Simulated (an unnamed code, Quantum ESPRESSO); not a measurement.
# Tuning the work function of Au(111), part 7 of 9

Aim: how a monolayer of each of several elements shifts the work function of Au(111).

Quantum ESPRESSO 7.5; plane-wave DFT, PBE, GBRV ultrasoft pseudopotentials; geometry by the unnamed code with PAW datasets.

So far. Step 9 (SCF with pw.x, Br overlayer): The covered face stands at 5.95 eV against 5.33 eV when clean. Step 9 (SCF with pw.x, Br overlayer): Inside the slab this potential holds the local part of the pseudopotentials, which can be repulsive at the nuclei; only its value in the vacuum has a meaning of its own.

## (10) Projected density of states, Br overlayer

Br.pdos.in

```
&projwfc
  prefix = 'Br.esm'
  outdir = './out'
  filpdos = 'Br.pdos'
  Emin = -13.598
  Emax = -1.598
  DeltaE = 0.1
  ngauss = 0
  degauss = 0.01
/
```

Launch:

```sh
$ OMP_NUM_THREADS=1 mpirun -n 4 projwfc.x -in Br.pdos.in > Br.pdos.out
```

Numbers of over 12 decimals in the logs are rounded to 6 here.

Log:

```text
[banner, memory and clock lines left out]
Program PROJWFC v.7.5 starts

          URL

     ./out/Br.esm.save/

     IMPORTANT: XC functional enforced from input :
     Exchange-correlation= PBE
                           (   1   4   3   4   0   0   0)
     Any further DFT definition will be discarded
     Please, verify this is what you really want

     Check: negative core charge=   -0.000005

     negative rho (up, down):  6.578E-05 0.000E+00

     Gaussian broadening (read from input): ngauss,degauss=   0    0.010000

     Calling projwave ....
     one sub-group per band group will be used

     linear algebra parallelized on   4 procs

  Problem Sizes
  natomwfc =           49
  nx       =           25
  nbnd     =           37
  nkstot   =           19
  npwx     =         1511
  nkb      =          143

     Atomic states used for projection
     (read from pseudopotential files):

     state #   1: atom   1 (Au ), wfc  1 (l=2 m= 1)
     state #   2: atom   1 (Au ), wfc  1 (l=2 m= 2)
     state #   3: atom   1 (Au ), wfc  1 (l=2 m= 3)
     state #   4: atom   1 (Au ), wfc  1 (l=2 m= 4)
     state #   5: atom   1 (Au ), wfc  1 (l=2 m= 5)
     state #   6: atom   1 (Au ), wfc  2 (l=0 m= 1)
     state #   7: atom   1 (Au ), wfc  3 (l=1 m= 1)
     state #   8: atom   1 (Au ), wfc  3 (l=1 m= 2)
     state #   9: atom   1 (Au ), wfc  3 (l=1 m= 3)
     state #  10: atom   2 (Au ), wfc  1 (l=2 m= 1)
     state #  11: atom   2 (Au ), wfc  1 (l=2 m= 2)
     state #  12: atom   2 (Au ), wfc  1 (l=2 m= 3)
     state #  13: atom   2 (Au ), wfc  1 (l=2 m= 4)
     state #  14: atom   2 (Au ), wfc  1 (l=2 m= 5)
     state #  15: atom   2 (Au ), wfc  2 (l=0 m= 1)
     state #  16: atom   2 (Au ), wfc  3 (l=1 m= 1)
     state #  17: atom   2 (Au ), wfc  3 (l=1 m= 2)
     state #  18: atom   2 (Au ), wfc  3 (l=1 m= 3)
     state #  19: atom   3 (Au ), wfc  1 (l=2 m= 1)
     state #  20: atom   3 (Au ), wfc  1 (l=2 m= 2)
     state #  21: atom   3 (Au ), wfc  1 (l=2 m= 3)
     state #  22: atom   3 (Au ), wfc  1 (l=2 m= 4)
     state #  23: atom   3 (Au ), wfc  1 (l=2 m= 5)
     state #  24: atom   3 (Au ), wfc  2 (l=0 m= 1)
     state #  25: atom   3 (Au ), wfc  3 (l=1 m= 1)
     state #  26: atom   3 (Au ), wfc  3 (l=1 m= 2)
     state #  27: atom   3 (Au ), wfc  3 (l=1 m= 3)
     state #  28: atom   4 (Au ), wfc  1 (l=2 m= 1)
     state #  29: atom   4 (Au ), wfc  1 (l=2 m= 2)
     state #  30: atom   4 (Au ), wfc  1 (l=2 m= 3)
     state #  31: atom   4 (Au ), wfc  1 (l=2 m= 4)
     state #  32: atom   4 (Au ), wfc  1 (l=2 m= 5)
     state #  33: atom   4 (Au ), wfc  2 (l=0 m= 1)
     state #  34: atom   4 (Au ), wfc  3 (l=1 m= 1)
     state #  35: atom   4 (Au ), wfc  3 (l=1 m= 2)
     state #  36: atom   4 (Au ), wfc  3 (l=1 m= 3)
     state #  37: atom   5 (Au ), wfc  1 (l=2 m= 1)
     state #  38: atom   5 (Au ), wfc  1 (l=2 m= 2)
     state #  39: atom   5 (Au ), wfc  1 (l=2 m= 3)
     state #  40: atom   5 (Au ), wfc  1 (l=2 m= 4)
     state #  41: atom   5 (Au ), wfc  1 (l=2 m= 5)
     state #  42: atom   5 (Au ), wfc  2 (l=0 m= 1)
     state #  43: atom   5 (Au ), wfc  3 (l=1 m= 1)
     state #  44: atom   5 (Au ), wfc  3 (l=1 m= 2)
     state #  45: atom   5 (Au ), wfc  3 (l=1 m= 3)
     state #  46: atom   6 (Br ), wfc  1 (l=0 m= 1)
     state #  47: atom   6 (Br ), wfc  2 (l=1 m= 1)
     state #  48: atom   6 (Br ), wfc  2 (l=1 m= 2)
     state #  49: atom   6 (Br ), wfc  2 (l=1 m= 3)

[... projections of each state ...]
Lowdin Charges:

     Atom #   1: total charge =  10.9781, s =  0.5144,
     Atom #   1: total charge =  10.9781, p =  0.8104, pz=  0.1726, px=  0.3189, py=  0.3189,
     Atom #   1: total charge =  10.9781, d =  9.6533, dz2=  1.9377, dxz=  1.9476, dyz=  1.9476, dx2-y2=  1.9103, dxy=  1.9103,
     Atom #   2: total charge =  10.9966, s =  0.4065,
     Atom #   2: total charge =  10.9966, p =  0.9546, pz=  0.3297, px=  0.3124, py=  0.3124,
     Atom #   2: total charge =  10.9966, d =  9.6355, dz2=  1.9031, dxz=  1.9465, dyz=  1.9465, dx2-y2=  1.9197, dxy=  1.9197,
     Atom #   3: total charge =  11.0034, s =  0.4063,
     Atom #   3: total charge =  11.0034, p =  0.9658, pz=  0.3176, px=  0.3241, py=  0.3241,
     Atom #   3: total charge =  11.0034, d =  9.6313, dz2=  1.9023, dxz=  1.9442, dyz=  1.9442, dx2-y2=  1.9204, dxy=  1.9204,
     Atom #   4: total charge =  10.9883, s =  0.4155,
     Atom #   4: total charge =  10.9883, p =  0.9334, pz=  0.3111, px=  0.3111, py=  0.3111,
     Atom #   4: total charge =  10.9883, d =  9.6394, dz2=  1.9033, dxz=  1.9532, dyz=  1.9532, dx2-y2=  1.9148, dxy=  1.9148,
     Atom #   5: total charge =  11.0398, s =  0.5106,
     Atom #   5: total charge =  11.0398, p =  0.8725, pz=  0.2156, px=  0.3284, py=  0.3284,
     Atom #   5: total charge =  11.0398, d =  9.6568, dz2=  1.9323, dxz=  1.9549, dyz=  1.9549, dx2-y2=  1.9074, dxy=  1.9074,
     Atom #   6: total charge =   6.9164, s =  1.9667,
     Atom #   6: total charge =   6.9164, p =  4.9497, pz=  1.9417, px=  1.5040, py=  1.5040,
     Atom #   6: total charge =   6.9164, d =  0.0000, dz2=  0.0000, dxz=  0.0000, dyz=  0.0000, dx2-y2=  0.0000, dxy=  0.0000,
     Spilling Parameter:   0.0012

Note: The following floating-point exceptions are signalling: IEEE_DIVIDE_BY_ZERO IEEE_UNDERFLOW_FLAG IEEE_DENORMAL
Note: The following floating-point exceptions are signalling: IEEE_DIVIDE_BY_ZERO IEEE_UNDERFLOW_FLAG IEEE_DENORMAL
Note: The following floating-point exceptions are signalling: IEEE_DIVIDE_BY_ZERO IEEE_UNDERFLOW_FLAG IEEE_DENORMAL
Note: The following floating-point exceptions are signalling: IEEE_DIVIDE_BY_ZERO IEEE_UNDERFLOW_FLAG IEEE_DENORMAL
```

Numbers from this step:

| Property | Result |
| --- | --- |
| spilling of the projection | 0.0012 |

Projected DOS an atom over height of the atomic layer and energy from the Fermi level. Columns are the atomic layers from the bottom up.

Ten even steps from '_' (0.00 states/eV) to '@' (3.22 states/eV), each cell a mean:
```
..__..__....
..______....
______..__..
........__::
..______..::
____________
........::++
++++++++++==
%%##++**@@::
##++==**@@::
%%==##++##..
##++++**%%--
@@++##**%%..
**%%##%%**::
++**####++..
--====++--::
--++==**==..
--##++==....
..++==--..__
..::::..____
____________
____________
```
Columns: height of the atomic layer (Å) from -6.70 to 6.70 (not evenly spaced); rows upwards: energy from the Fermi level (eV) from -8.00 to 1.40.

The atomic orbitals miss 0.1 % of the occupied states; for empty states the projections can miss much more.

## (11) Geometry from the unnamed code, I overlayer

Level of this step: plane-wave DFT, PBE, unnamed-code PAW (unnamed code).

System of this step: Au(111), 5 layers, one monolayer of I on fcc sites. The cell holds 6 atoms: 5 Au and 1 I. Its edges and angles: a = 2.885 Å, b = 2.885 Å, c = 28.422 Å, α = 90.0°, β = 90.0°, γ = 60.0°. It derives from Au. Vacuum lies along c.

input.yaml

```yaml
crystal:
  lattice:
    - [2.8849956672, 0.0, 0.0]
    - [1.4424978336, 2.4984795376, 0.0]
    - [0.0, 0.0, 28.4223563932]
  atoms:
    - { symbol: Au, position: [0.6666666667, 0.6666666667, 0.292023641] }
    - { symbol: Au, position: [0.0, 0.0, 0.3749016778] }
    - { symbol: Au, position: [0.3333333333, 0.3333333333, 0.4577797146] }
    - { symbol: Au, position: [0.6666666667, 0.6666666667, 0.5406577513] }
    - { symbol: Au, position: [0.0, 0.0, 0.6235357881] }
    - { symbol: I, position: [0.3333333333, 0.3333333333, 0.70052352] }
kpoints:
  mp_grid: { grid: [12, 12, 1] }
hamiltonian:
  xc: pbe
scf:
  occupations: { method: fermi_dirac, width: 0.1 }
  convergence: { dr2_threshold: 1.0e-08 }
efield:
  axis: 3
  dipole_correction: true
  ramp_position: 0.97
  ramp_width: 0.04
relax:
  f_tol: 0.01
  constraints: [{ sites: [0, 1, 2] }]
output:
  write_potential: true
  write_density: true
  volumetric_format: npy
```

Launch:

```sh
$ dft run input.yaml --threads 4 --pin off --max-ram 8192MiB --backend cpu --events-out ev --progress --plain --runs-dir out
```

Log:

```text
[...]
Crystal: 6 atoms, lattice volume = 204.871 Å³
Basis set: ecut = 420 eV, 3995 PW (Γ), exchange–correlation on 40×40×384 points (8 copies of the dense FFT grid, shifted against one another)
Bands: 68, of which v1, the nominal top of the filled ones, is band 56 counted from 1 (55 counted from 0)
Symmetry: 6 space group operations
[...]
F+E_penalty+E_count = -73257.63426222 eV   max|allowed force component| = 1.322e-3 eV/Å
  atoms:
    - { symbol: Au, position: [0.666667, 0.666667, 0.292024] }
    - { symbol: Au, position: [0.0, 0.0, 0.374902] }
    - { symbol: Au, position: [0.333333, 0.333333, 0.457780] }
    - { symbol: Au, position: [0.666667, 0.666667, 0.544350] }
    - { symbol: Au, position: [0, 0, 0.633339] }
    - { symbol: I, position: [0.333333, 0.333333, 0.776064] }
[key lines of the parts left out:]
SCF converged after 6 iterations
Free energy (F): -73257.634262 eV
Fermi energy:    8.027450 eV
Dipole field:    D = 0.041066 V/Å  (p = 0.046495 e·Å, saw-weighted, corrected)
Work function:   Φ+ = 4.0256 eV   Φ− = 5.1928 eV
```

It took 66 s on 4 threads; peak memory 0.82 GiB.

Relaxation path:

```csv
step,energy less that of the first step (eV),largest force component (eV/Å)
1,0.0000,3.9889
2,-0.8002,1.7811
3,-1.1095,1.1147
4,-1.2880,0.7568
5,-1.4212,0.5747
6,-1.5185,0.4116
7,-1.5870,0.2857
8,-1.6315,0.1691
9,-1.6607,0.1110
10,-1.6768,0.0535
11,-1.6836,0.0201
12,-1.6843,0.0484
13,-1.6851,0.0025
14,-1.6852,0.0013
```

Forces are held to the 6 operations that the run works with; a distortion that breaks them can't arise in this run.

The atoms that moved most (Å):

```csv
atom,dx,dy,dz,length
I6,0.000,0.000,2.147,2.147
Au5,0.000,0.000,0.279,0.279
Au4,0.000,0.000,0.105,0.105
```

The relaxed structure:

```cif
data_structure
_symmetry_space_group_name_H-M 'P 1'
_symmetry_Int_Tables_number 1
_cell_length_a 2.8850
_cell_length_b 2.8850
_cell_length_c 28.4224
_cell_angle_alpha 90.000
_cell_angle_beta 90.000
_cell_angle_gamma 60.000
_cell_volume 204.87
loop_
_atom_site_label
_atom_site_type_symbol
_atom_site_fract_x
_atom_site_fract_y
_atom_site_fract_z
_atom_site_occupancy
Au1 Au 0.66667 0.66667 0.29202 1
Au2 Au 0.00000 0.00000 0.37490 1
Au3 Au 0.33333 0.33333 0.45778 1
Au4 Au 0.66667 0.66667 0.54435 1
Au5 Au 0.00000 0.00000 0.63334 1
I6 I 0.33333 0.33333 0.77606 1
```

The relaxation lowers the energy by 281 meV an atom. Held were the atoms numbered 1, 2 and 3; the forces quoted are those on the free ones.

This step gave:

* free energy: -73257.6343 eV
* energy at zero smearing: -73257.5946 eV
* smearing term TS: 0.07923 eV
* Fermi energy: 8.027 eV
* work function of the upper face: 4.026 eV
* work function of the lower face: 5.193 eV
* dipole along the normal: 0.04649 e·Å

[end of part 7 of 9]

[Logs are printed without paths, hosts, clocks, repeated set-up lines and the standing remarks that a program may print on its own settings, such as how far it seeks lower states.]

[Hosts, paths, dates, database ids (printed as entryN), source tags and the programs' standing remarks are cut or masked in the printed files.]

[Maps of the electrostatic potential energy from the unnamed code leave out the sawtooth potential of an applied field or a dipole correction, so their vacuum need not be flat; planar profiles and work functions include it.]
